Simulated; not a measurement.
# Simulated STM of Ag(110)-(1x2)-Sb surface alloy

Wanted: filled- and empty-state images of Ag(110)-(1x2)-Sb surface alloy.

Main program and level: unnamed code; plane-wave DFT, LDA, built-in PAW, in the first sound run; inputs show where later runs differ.

This is a report of a sequence of runs, with most program output left out.

## 1. Set-up

The cell holds 10 atoms: 9 Ag and 1 Sb. Its edges and angles: a = 8.180 Å, b = 2.892 Å, c = 23.084 Å, α = 90.0°, β = 90.0°, γ = 90.0°. Vacuum lies along c.

## 2. Relaxing the slab

The structure is relaxed first, because levels and dipoles at a surface follow the positions of the outer atoms.

Contents of input.yaml:

```yaml
crystal:
  lattice:
    - [8.18, 0.0, 0.0]
    - [0.0, 2.8920667351, 0.0]
    - [0.0, 0.0, 23.0841334701]
  atoms:
    - { symbol: Ag, position: [0.0, 0.0, 0.3682182834] }
    - { symbol: Ag, position: [0.5, 0.0, 0.3682182834] }
    - { symbol: Ag, position: [0.25, 0.5, 0.4308601568] }
    - { symbol: Ag, position: [0.75, 0.5, 0.4308601568] }
    - { symbol: Ag, position: [0.0, 0.0, 0.4935020303] }
    - { symbol: Ag, position: [0.5, 0.0, 0.4935020303] }
    - { symbol: Ag, position: [0.25, 0.5, 0.5561439037] }
    - { symbol: Ag, position: [0.75, 0.5, 0.5561439037] }
    - { symbol: Ag, position: [0.0, 0.0, 0.6187857772] }
    - { symbol: Sb, position: [0.5, 0.0, 0.6317817166] }
kpoints:
  mp_grid: { grid: [4, 10, 1] }
hamiltonian:
  xc: lda
scf:
  occupations: { method: fermi_dirac, width: 0.1 }
  convergence: { dr2_threshold: 1.0e-08 }
efield:
  axis: 3
  dipole_correction: true
  ramp_position: 0.97
  ramp_width: 0.06
relax:
  f_tol: 0.015
  max_steps: 90
  constraints: [{ sites: [0, 1, 2, 3] }]
output:
  write_potential: true
  write_density: true
  volumetric_format: npy
```

The run is started by

```bash
> dft run input.yaml --threads 4 --pin off --max-ram 6144MiB --backend cpu --events-out ev --progress --plain --runs-dir out
```

Wall time 2.4 min (4 threads of Arm Neoverse V2, shared host); peak memory 1.8 GiB.

Step by step:

| step | energy less that of the first step (eV) | largest force component (eV/Å) |
| --- | --- | --- |
| 1 | 0.0000 | 0.9123 |
| 2 | -0.2203 | 0.4546 |
| 3 | -0.3060 | 0.1291 |
| 4 | -0.3078 | 0.1215 |
| 5 | -0.3099 | 0.0056 |

Forces are held to the 4 operations that the run works with; a distortion that breaks them can't arise in this run.

The atoms that moved most (Å):

| atom | dx | dy | dz | length |
| --- | --- | --- | --- | --- |
| Sb10 | 0.000 | 0.000 | -0.411 | 0.411 |
| Ag9 | 0.000 | 0.000 | -0.313 | 0.313 |
| Ag5 | 0.000 | 0.000 | -0.135 | 0.135 |
| Ag8 | 0.016 | 0.000 | -0.101 | 0.102 |
| Ag7 | -0.016 | 0.000 | -0.101 | 0.102 |
| Ag6 | 0.000 | 0.000 | -0.089 | 0.089 |

This step gave:

- energy at zero smearing: -73455.5064 eV
- work function, upper face: 4.577 eV
- work function, lower face: 4.648 eV
- dipole along the normal: 0.009236 e·Å
- step between the vacuum levels: -0.07064 eV

The relaxation took 5 steps and lowered the energy by 0.31 eV; the largest force on the free atoms ends at 0.0056 eV/Å.

The work function of the upper face is 4.58 eV.

## 3. Images and spectra

This step: plane-wave DFT, LDA, built-in PAW; Tersoff-Hamann images.

In the Tersoff-Hamann model the current follows the density of the states between the Fermi level and the bias, at the tip's place. That density is a faint tail, so the mesh is dense, empty bands are added and converged tightly, and narrow windows give the spectrum.

Contents of input.yaml:

```yaml
crystal:
  lattice:
    - [8.18, 0.0, 0.0]
    - [0.0, 2.8920667351, 0.0]
    - [0.0, 0.0, 23.0841334701]
  atoms:
    - { symbol: Ag, position: [0.0, 0.0, 0.3682182834] }
    - { symbol: Ag, position: [0.5, 0.0, 0.3682182834] }
    - { symbol: Ag, position: [0.25, 0.5, 0.4308601568] }
    - { symbol: Ag, position: [0.75, 0.5, 0.4308601568] }
    - { symbol: Ag, position: [0.0, 0.0, 0.4876616282] }
    - { symbol: Ag, position: [0.5, 0.0, 0.4896658081] }
    - { symbol: Ag, position: [0.2480796295, 0.5, 0.5517699538] }
    - { symbol: Ag, position: [0.7519203705, 0.5, 0.5517699538] }
    - { symbol: Ag, position: [0.0, 0.0, 0.6052416353] }
    - { symbol: Sb, position: [0.5, 0.0, 0.6139603101] }
kpoints:
  mp_grid: { grid: [8, 20, 1] }
hamiltonian:
  xc: lda
scf:
  occupations: { method: fermi_dirac, width: 0.05 }
  convergence: { dr2_threshold: 1.0e-09 }
  n_extra_bands: 22
efield:
  axis: 3
  dipole_correction: true
  ramp_position: 0.97
  ramp_width: 0.06
output:
  band_densities:
    - { e_range: [-0.3, 0] }
    - { e_range: [-1.0, 0] }
    - { e_range: [-2.0, 0] }
    - { e_range: [0, 0.3] }
    - { e_range: [0, 1.0] }
    - { e_range: [0, 2.0] }
    - { e_range: [-2.0, -1.8] }
    - { e_range: [-1.8, -1.6] }
    - { e_range: [-1.6, -1.4] }
    - { e_range: [-1.4, -1.2] }
    - { e_range: [-1.2, -1.0] }
    - { e_range: [-1.0, -0.8] }
    - { e_range: [-0.8, -0.6] }
    - { e_range: [-0.6, -0.4] }
    - { e_range: [-0.4, -0.2] }
    - { e_range: [-0.2, 0.0] }
    - { e_range: [0.0, 0.2] }
    - { e_range: [0.2, 0.4] }
    - { e_range: [0.4, 0.6] }
    - { e_range: [0.6, 0.8] }
    - { e_range: [0.8, 1.0] }
    - { e_range: [1.0, 1.2] }
    - { e_range: [1.2, 1.4] }
    - { e_range: [1.4, 1.6] }
    - { e_range: [1.6, 1.8] }
    - { e_range: [1.8, 2.0] }
  band_residual_tolerance: 0.0001
  dos: { projected: true, e_range: [-5, 4] }
  write_potential: true
  write_density: true
  volumetric_format: npy
```

The job ended after 2.7 min (4 threads; peak memory 3.8 GiB; 11 min of CPU time).

Numbers from this step:

```
energy at zero smearing        : -73455.5383 eV
work function, upper face      : 4.528 eV
work function, lower face      : 4.640 eV
dipole along the normal        : 0.01459 e·Å
decay constant at -0.3 V       : 1.217 Å⁻¹
decay constant at -1 V         : 1.257 Å⁻¹
decay constant at -2 V         : 1.276 Å⁻¹
decay constant at +0.3 V       : 1.161 Å⁻¹
decay constant at +1 V         : 1.081 Å⁻¹
decay constant at +2 V         : 1.006 Å⁻¹
step between the vacuum levels : -0.1116 eV
```

Tip height over the top atom over a1 and a2. Constant current at the density 6.347e-05 e/Å^3, sample bias +0.3 V.

Ten even steps from '0' (2.69 Å) to '9' (3.35 Å):
```
332210002357899999875320001223
332210001356899999865310001223
332210001356889998865310001223
332210001346789998764310001223
332210001346789998764310001223
322210001246788988764210001222
322110001245788888754210001122
222110000245678887654200001122
222110000235678887653200001122
222110000235678887653200001122
222110000235678887653200001122
222110000245678887654200001122
322110001245788888754210001122
322210001246788988764210001222
332210001346789998764310001223
332210001346789998764310001223
332210001356889998865310001223
332210001356899999865310001223
332210002357899999875320001223
332210002357899999875320001223
```
Columns: a1 from 0 to 0.967; rows upwards: a2 from 0 to 0.95.

Tip height over the top atom over a1 and a2. Constant current at the density 1.094e-05 e/Å^3, sample bias +1 V.

Ten even steps from '0' (4.42 Å) to '9' (4.61 Å):
```
665432101245789998754210123456
665432101235789998753210123456
665432101235789998753210123456
665431100235688988653200113456
665431000134678887643100013456
665431000134678887643100013456
655431000124577877542100013455
655431000124567776542100013455
655431000123567776532100013455
655431000023567776532000013455
655431000123567776532100013455
655431000124567776542100013455
655431000124577877542100013455
665431000134678887643100013456
665431000134678887643100013456
665431100235688988653200113456
665432101235789998753210123456
665432101235789998753210123456
665432101245789998754210123456
665432101245789998754210123456
```
Columns: a1 from 0 to 0.967; rows upwards: a2 from 0 to 0.95.

Tip height over the top atom over a1 and a2. Constant current at the density 4.728e-06 e/Å^3, sample bias -1 V.

Ten even steps from '0' (4.22 Å) to '9' (4.79 Å):
```
221100012457899999875421000112
221100012457899999875421000112
221100012457899999875421000112
221100012457899999875421000112
221100002357899999875320000112
221100002356889998865320000112
221100002356889998865320000112
221100002356789998765320000112
221100001356789998765310000112
221100001356789998765310000112
221100001356789998765310000112
221100002356789998765320000112
221100002356889998865320000112
221100002356889998865320000112
221100002357899999875320000112
221100012457899999875421000112
221100012457899999875421000112
221100012457899999875421000112
221100012457899999875421000112
221100012457899999875421000112
```
Columns: a1 from 0 to 0.967; rows upwards: a2 from 0 to 0.95.

Tip height over the top atom over a1 and a2. Constant current at the density 6.235e-06 e/Å^3, sample bias -2 V.

Values in Å, 12 rows by 16 columns, each cell a mean:
```
4.39 4.37 4.32 4.32 4.40 4.53 4.65 4.72 4.74 4.70 4.60 4.47 4.35 4.31 4.34 4.38
4.39 4.37 4.32 4.32 4.40 4.53 4.65 4.72 4.74 4.69 4.60 4.47 4.35 4.31 4.34 4.38
4.39 4.36 4.32 4.31 4.39 4.52 4.64 4.71 4.73 4.68 4.59 4.46 4.34 4.31 4.34 4.38
4.39 4.36 4.32 4.31 4.38 4.51 4.63 4.70 4.72 4.67 4.58 4.45 4.34 4.30 4.34 4.38
4.39 4.36 4.31 4.30 4.37 4.50 4.62 4.69 4.71 4.67 4.57 4.44 4.33 4.30 4.34 4.38
4.39 4.36 4.31 4.30 4.37 4.50 4.62 4.69 4.71 4.66 4.56 4.44 4.33 4.30 4.33 4.38
4.39 4.36 4.31 4.30 4.37 4.50 4.62 4.69 4.71 4.66 4.57 4.44 4.33 4.30 4.33 4.38
4.39 4.36 4.32 4.30 4.38 4.51 4.62 4.70 4.71 4.67 4.57 4.44 4.33 4.30 4.34 4.38
4.39 4.36 4.32 4.31 4.39 4.51 4.63 4.71 4.72 4.68 4.58 4.45 4.34 4.30 4.34 4.38
4.39 4.37 4.32 4.32 4.39 4.53 4.64 4.72 4.73 4.69 4.59 4.46 4.35 4.31 4.34 4.38
4.39 4.37 4.32 4.32 4.40 4.53 4.65 4.72 4.74 4.70 4.60 4.47 4.35 4.31 4.34 4.38
4.40 4.37 4.33 4.32 4.40 4.54 4.65 4.73 4.74 4.70 4.60 4.47 4.36 4.31 4.34 4.38
```
Columns: a1 from 0 to 0.967; rows upwards: a2 from 0 to 0.95.

Density over a1 and a2. Constant height 4.5 Å over the top atom, sample bias -2 V.

Ten even steps from '0' (0.38 × 1e-5 e/Å³) to '9' (1.21 × 1e-5 e/Å³):
```
110000001235789998753210000001
110000001235789998753210000001
110000001235789998753210000001
110000001235689998653210000001
110000001235678987653210000001
110000001234678887643210000001
110000001234678887643210000001
110000000134678887643100000001
110000000134678887643100000001
110000000134678887643100000001
110000000134678887643100000001
110000000134678887643100000001
110000001234678887643210000001
110000001234678887643210000001
110000001235678987653210000001
110000001235689998653210000001
110000001235789998753210000001
110000001235789998753210000001
110000001235789998753210000001
110000001245789998754210000001
```
Columns: a1 from 0 to 0.967; rows upwards: a2 from 0 to 0.95.

Table of local density of states 4 A over the top atom by energy, zero at the Fermi level; values in e/(Å³ eV):

| energy (eV) | mean over the cell | over Sb (atom 10) | over Ag (atom 9) |
| --- | --- | --- | --- |
| -1.90 | 4.5e-6 | 8.7e-6 | 2.5e-6 |
| -1.70 | 4.3e-6 | 1.1e-5 | 1.1e-6 |
| -1.50 | 5.8e-6 | 9.5e-6 | 3.8e-6 |
| -1.30 | 6.2e-6 | 7.5e-6 | 7.8e-6 |
| -1.10 | 7.8e-6 | 6.0e-6 | 1.2e-5 |
| -0.90 | 1.1e-5 | 2.3e-5 | 1.3e-5 |
| -0.70 | 2.3e-5 | 5.3e-5 | 1.6e-5 |
| -0.50 | 1.3e-5 | 3.0e-5 | 9.1e-6 |
| -0.30 | 1.8e-5 | 4.1e-5 | 1.3e-5 |
| -0.10 | 1.9e-5 | 4.7e-5 | 1.0e-5 |
| 0.10 | 2.8e-5 | 5.6e-5 | 1.9e-5 |
| 0.30 | 1.5e-5 | 2.4e-5 | 1.4e-5 |
| 0.50 | 2.5e-5 | 5.4e-5 | 1.8e-5 |
| 0.70 | 2.1e-5 | 2.8e-5 | 2.0e-5 |
| 0.90 | 7.3e-5 | 7.0e-5 | 1.0e-4 |
| 1.10 | 4.4e-5 | 4.6e-5 | 5.9e-5 |
| 1.30 | 1.2e-4 | 5.0e-5 | 2.4e-4 |
| 1.50 | 9.9e-5 | 4.7e-5 | 2.0e-4 |
| 1.70 | 8.9e-5 | 5.7e-5 | 1.6e-4 |
| 1.90 | 7.8e-5 | 6.6e-5 | 1.4e-4 |

States from 0 to 2 eV. Planar mean of the window's density against height over the top atom:

| height over the top atom (Å) | planar mean of the window's density (e/Å³) |
| --- | --- |
| 1.50 | 0.0138 |
| 1.75 | 0.00914 |
| 2.00 | 0.00588 |
| 2.25 | 0.00371 |
| 2.50 | 0.00231 |
| 2.75 | 0.00143 |
| 3.00 | 8.7e-4 |
| 3.25 | 5.3e-4 |
| 3.50 | 3.2e-4 |
| 3.75 | 2.0e-4 |
| 4.00 | 1.2e-4 |
| 4.25 | 7.2e-5 |
| 4.50 | 4.3e-5 |
| 4.75 | 2.6e-5 |
| 5.00 | 1.6e-5 |
| 5.25 | 9.5e-6 |
| 5.50 | 5.7e-6 |
| 5.75 | 3.4e-6 |
| 6.00 | 2.1e-6 |
| 6.25 | 1.3e-6 |
| 6.50 | 7.5e-7 |
| 6.75 | 4.5e-7 |
| 7.00 | 2.7e-7 |

Projected DOS per atom over height of the atomic layer and energy from the Fermi level. Layers: Ag2 Ag2 Ag2 Ag2 AgSb from below.

Values in states/eV, 22 rows by 5 columns, each cell a mean:
```
0.10 0.06 0.07 0.10 0.24
0.06 0.07 0.08 0.24 0.21
0.12 0.11 0.11 0.19 0.20
0.15 0.14 0.13 0.16 0.27
0.17 0.17 0.22 0.20 0.39
0.22 0.20 0.18 0.19 0.29
0.28 0.21 0.18 0.20 0.31
0.27 0.15 0.21 0.20 0.49
0.20 0.17 0.16 0.15 0.36
0.24 0.19 0.19 0.17 0.43
0.29 0.21 0.21 0.17 0.52
0.38 0.20 0.26 0.17 0.68
0.25 0.19 0.18 0.17 0.42
0.22 0.22 0.19 0.20 0.48
0.22 0.26 0.20 0.21 0.40
0.28 0.31 0.24 0.30 0.48
2.33 2.10 1.50 0.96 1.04
4.85 3.83 2.62 2.34 2.43
4.52 2.48 2.88 2.32 2.33
4.06 1.95 2.38 2.09 2.32
3.42 3.12 2.71 2.56 1.69
2.94 3.79 2.97 4.37 1.38
```
Columns: height of the atomic layer (Å) from 8.5 to 14.1; rows upwards: energy from the Fermi level (eV) from -4.97 to 3.92.

Band density in the ca plane at fractional y = 0.000, with atoms of Ag and Sb within 0.2 Å of it.

Values in units of 1e-2 Å⁻³, 12 rows by 16 columns, each cell a mean:
```
0.1 0.4 1.1 0.4 0.5 1.5 0.3 0.7 1.0 0.3 0.0 0.0 0.0 0.0 0.0 0.0
0.0 0.3 0.5 0.4 0.4 0.4 0.3 0.3 0.4 0.2 0.0 0.0 0.0 0.0 0.0 0.0
0.0 0.2 0.5 0.5 0.4 0.4 0.4 0.4 0.3 0.1 0.0 0.0 0.0 0.0 0.0 0.0
0.1 0.3 0.5 0.5 0.4 0.3 0.4 0.5 0.5 0.3 0.1 0.0 0.0 0.0 0.0 0.0
0.1 0.5 0.6 0.4 0.5 0.4 0.5 1.1 1.2 1.1 0.2 0.0 0.0 0.0 0.0 0.0
0.1 0.9 2.0 0.7 1.1 3.3 0.9 1.4 1.4 2.0 0.3 0.0 0.0 0.0 0.0 0.0
0.1 0.8 1.3 0.6 0.9 2.1 0.8 1.4 1.2 1.8 0.3 0.0 0.0 0.0 0.0 0.0
0.1 0.4 0.6 0.4 0.4 0.3 0.4 0.9 1.1 0.7 0.1 0.0 0.0 0.0 0.0 0.0
0.1 0.2 0.5 0.5 0.4 0.3 0.4 0.4 0.4 0.2 0.0 0.0 0.0 0.0 0.0 0.0
0.0 0.2 0.5 0.5 0.4 0.4 0.4 0.4 0.3 0.1 0.0 0.0 0.0 0.0 0.0 0.0
0.0 0.3 0.5 0.3 0.4 0.4 0.3 0.3 0.5 0.2 0.0 0.0 0.0 0.0 0.0 0.0
0.1 0.4 1.5 0.5 0.6 2.2 0.3 0.9 1.3 0.3 0.0 0.0 0.0 0.0 0.0 0.0
```
Columns run along c (16.0 Å, from fractional 0.26 to 0.96 of the cell), rows up along a (8.2 Å). Atoms in or near the plane, at fractional coordinates: Ag at (0.37, 0.00), Ag at (0.37, 0.50), Ag at (0.49, 0.00), Ag at (0.49, 0.50), Ag at (0.61, 0.00), Sb at (0.61, 0.50).

Band density in the ca plane at fractional y = 0.000, with atoms of Ag and Sb within 0.2 Å of it.

Ten steps, logarithmic in the rise over the least value, from '0' (0.00 Å⁻³) to '9' (0.16 Å⁻³), each cell a mean:
```
12356678753467887534688766431000000000000000
12345555543445655433456665421000000000000000
01234554443444444444445554321000000000000000
01233444444444444444444443210000000000000000
01123344444444444454444432210000000000000000
01123344444444444444444433210000000000000000
01223444444444444445555544321000000000000000
11234554444444444445666665432100000000000000
12345554443444554456776777643100000000000000
12356666643456886456766678753210000000000000
12456689753468999557768768754210000000000000
12356678753467998557767778753210000000000000
12345655543455665456776677653210000000000000
11244554444444444455677776542100000000000000
01234444444444444445566655421100000000000000
01123344444444444444555443211000000000000000
01123344444444444454444432210000000000000000
01223444444444444444444433210000000000000000
01234444444444444444444443211000000000000000
11245554443444544443445554321000000000000000
12345666643456776433577665421000000000000000
12356689853468998534689766431000000000000000
```
Columns run along c (16.0 Å, from fractional 0.26 to 0.96 of the cell), rows up along a (8.2 Å). Atoms in or near the plane, at fractional coordinates: Ag at (0.37, 0.00), Ag at (0.37, 0.50), Ag at (0.49, 0.00), Ag at (0.49, 0.50), Ag at (0.61, 0.00), Sb at (0.61, 0.50).

Band density in the ca plane at fractional y = 0.000, with atoms of Ag and Sb within 0.2 Å of it.

Ten steps, logarithmic in the rise over the least value, from '0' (0.00 Å⁻³) to '9' (0.28 Å⁻³), each cell a mean:
```
11345678754457887544689765421000000000000000
01245666543445665444466655321000000000000000
01234554444444444444445544311000000000000000
01123444444444444444444443210000000000000000
00122334444444444444444432210000000000000000
00122334444444444444444443210000000000000000
01123344444444444445555554321000000000000000
01234454444444444445667765432100000000000000
01234555444445555456777777542100000000000000
11345667644457887456766677653100000000000000
12345589754468998556657767753210000000000000
11345678754457998556757767753200000000000000
01245566544445665456776677643100000000000000
01234555444444444455677776532100000000000000
01123444444444444445566655421000000000000000
00122334444444444444555443211000000000000000
00122334444444444444444433210000000000000000
01123344444444444444444433210000000000000000
01234444444444444444444443210000000000000000
01234555444444554444456554321000000000000000
01345667653456776544578665421000000000000000
12346689854468998544699765421000000000000000
```
Columns run along c (16.0 Å, from fractional 0.26 to 0.96 of the cell), rows up along a (8.2 Å). Atoms in or near the plane, at fractional coordinates: Ag at (0.37, 0.00), Ag at (0.37, 0.50), Ag at (0.49, 0.00), Ag at (0.49, 0.50), Ag at (0.61, 0.00), Sb at (0.61, 0.50).

By hand: a state at energy E under a flat barrier decays with κ = 0.512 √(barrier in eV) Å⁻¹. For the window at +0.3 V the mean barrier is 4.53 − (+0.15) = 4.38 eV, so κ = 1.07 Å⁻¹ for states at the zone centre; the fit gives 1.16 Å⁻¹. It is larger, as for states with momentum along the surface, which decay faster.

Over the biases and setpoints the corrugation runs from 0.19 to 0.97 Å.

## 4. A changed input

A run with a changed input: it repeats the earlier run that gave the images with kpoints.mp_grid.grid from [8, 20, 1] to [2, 5, 1]; its output block differs too.

input.yaml, the sections that differ from step 3:

```yaml
kpoints:
  mp_grid: { grid: [2, 5, 1] }
output:
  band_densities: [{ e_range: [-1.0, 0] }, { e_range: [0, 1.0] }]
  write_potential: true
  write_density: true
  volumetric_format: npy
# crystal, hamiltonian, scf, efield: as in step 3
```

The job ended after 16 s (4 threads; peak memory 1.5 GiB; 63 s of CPU time).

| quantity | this run | earlier run | difference |
| --- | --- | --- | --- |
| work function, upper face (eV) | 4.589 | 4.528 | 0.060 |
| work function, lower face (eV) | 4.781 | 4.640 | 0.14 |
| dipole along the normal (e·Å) | 0.02508 | 0.01459 | 0.010 |
| decay constant at -1 V (Å⁻¹) | 1.311 | 1.257 | 0.055 |
| corrugation at -1 V, setpoint from 3 Å (Å) | 0.8829 | 0.8740 | 0.0089 |
| decay constant at +1 V (Å⁻¹) | 1.035 | 1.081 | -0.046 |
| corrugation at +1 V, setpoint from 3 Å (Å) | 0.4193 | 0.5348 | -0.12 |

What moves beyond 0.01 in its unit (for the dipole 0.5 % and 5e-5 e·Å, for corrugations under 0.1 Å a tenth of their size): dipole along the normal (+0.0105 e·Å), work function, lower face (+0.141 eV), corrugation at +1 V, setpoint from 3 Å (-0.116 Å), work function, upper face (+0.0604 eV) and decay constant at -1 V (+0.0546 Å⁻¹), among others.

The change shows in the results, which are not taken further.

## 5. A changed input

This step: plane-wave DFT, LDA, built-in PAW; Tersoff-Hamann images, but for the change named below.

An input spoilt on purpose, to show how the run answers: it repeats the earlier run that gave the images with hamiltonian.xc from lda to scan0x, and scf.max_iter set to 60; its output block differs too.

Edit input.yaml of step 4 so:

```diff
@@ -17,5 +17,5 @@
 kpoints:
-  mp_grid: { grid: [2, 5, 1] }
+  mp_grid: { grid: [8, 20, 1] }
 hamiltonian:
-  xc: lda
+  xc: scan0x
 scf:
@@ -24,2 +24,3 @@
   n_extra_bands: 22
+  max_iter: 60
 efield:
```

It took 0.02 s on 4 threads; peak memory 0.021 GiB.

The program refused the input before any cycle.

The program's message: “Error: YAML parse error: error: line 20 column 7: hamiltonian.xc: unknown variant `scan0x`, expected one of `lda`, `lda-pw`, `pw92`, `pbe`, `pbesol`, `rpbe`, `revpbe`, `blyp`, `pbe0`, `revpbe0`, `b3ly …”

The fault put into the input: an unknown functional.

## 6. Results

* work function: 4.53 eV
* filled states, sample bias -0.3 V, setpoint the mean density at 3 Å: corrugation 0.97 Å, highest over Sb
* filled states, sample bias -0.3 V, setpoint the mean density at 4.5 Å: corrugation 0.63 Å, highest over Sb
* filled states, sample bias -1 V, setpoint the mean density at 3 Å: corrugation 0.87 Å, highest over Sb
* filled states, sample bias -1 V, setpoint the mean density at 4.5 Å: corrugation 0.56 Å, highest over Sb
* filled states, sample bias -2 V, setpoint the mean density at 3 Å: corrugation 0.73 Å, highest over Sb
* filled states, sample bias -2 V, setpoint the mean density at 4.5 Å: corrugation 0.46 Å, highest over Sb
* empty states, sample bias +0.3 V, setpoint the mean density at 3 Å: corrugation 0.67 Å, highest over Sb
* empty states, sample bias +0.3 V, setpoint the mean density at 4.5 Å: corrugation 0.42 Å, highest over Sb
* empty states, sample bias +1 V, setpoint the mean density at 3 Å: corrugation 0.53 Å, highest over Sb
* empty states, sample bias +1 V, setpoint the mean density at 4.5 Å: corrugation 0.19 Å, highest over Sb
* empty states, sample bias +2 V, setpoint the mean density at 3 Å: corrugation 0.60 Å, highest over Ag
* empty states, sample bias +2 V, setpoint the mean density at 4.5 Å: corrugation 0.45 Å, highest over Ag

**Reading.** The bright spots lie over Sb in the filled states and over Sb or, by bias and height, over Ag in the empty states, with corrugations from 0.19 to 0.97 Å. Between 3 and 5 Å the density falls as exp(−2κz) with κ from 1.01 to 1.28 Å⁻¹, so the current drops by a factor of 7.5 to 13 per ångström. The Tersoff-Hamann model takes an s-wave tip and leaves out forces between tip and sample. The in-plane cell was held at the value typed in, not relaxed. Spin-orbit coupling is left out, which matters for the bands of elements this heavy.

[Logs are printed without paths, hosts, clocks, repeated set-up lines and the standing remarks that a program may print on its own settings, such as how far it seeks lower states.]

[Hosts, paths, dates, database ids (printed as entryN), source tags and the programs' standing remarks are cut or masked in the printed files.]
